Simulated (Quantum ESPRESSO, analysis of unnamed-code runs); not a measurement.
Computed results, one entry a study.

## BN (F-43m):Be_B (−1), modes by finite differences (Quantum ESPRESSO)

The cell holds 64 atoms: 31 B, 32 N and 1 Be. Its edges and angles: a = 7.169 Å, b = 7.169 Å, c = 7.169 Å, α = 90.0°, β = 90.0°, γ = 90.0°. It derives from BN. Nearest the centre at fractional (0.500, 0.500, 0.500): Be57 at 0.01 Å, N46 at 1.63 Å, N53 at 1.64 Å, N8 at 1.64 Å, N31 at 1.64 Å, B59 at 2.53 Å, B44 at 2.53 Å, B60 at 2.53 Å. The cell carries charge −1.

* method: Quantum ESPRESSO plane-wave DFT, LDA, GBRV 1.5 LDA potentials; relaxation of all atoms of a defect supercell at fixed charge in a uniform background (and 2 further levels or steps)
* program: Quantum ESPRESSO 7.5 and analysis of the unnamed code runs 0.2.0
* settings of one run: cutoff 612.256 eV, 137 bands, valence N: 5.0, Be: 4.0, B: 3.0 e, potential kinds N: us, Be: us, B: us, LDA form PZ81
* cost: 31 runs, 6 min in all on 4 MPI ranks of Arm Neoverse V1, shared host (the runs of this entry)
* notes: The cell carries charge −1 in a uniform background. Limits: harmonic modes at zero temperature, one cell at the zone centre, and LDA’s own bond lengths, which move frequencies by a few per cent; hydrogen in a bridge or a short hydrogen bond is strongly anharmonic, and modes on the outer displaced atoms depend on the cut.
* atoms displaced: 5
* highest modes: 997 (3 modes), 910 (5 modes), 879, 858 (3 modes) cm⁻¹
* highest mode lies on: Be57, share 0.57

The highest mode lies at 997 cm⁻¹, with a share of 0.57 on Be57. In the relaxed cell the nearest neighbours of Be57 are N46 at 1.64 Å, N31 at 1.64 Å and N53 at 1.64 Å.

[Hosts, paths, dates, database ids (printed as entryN), source tags and the programs' standing remarks are cut or masked in the printed files.]
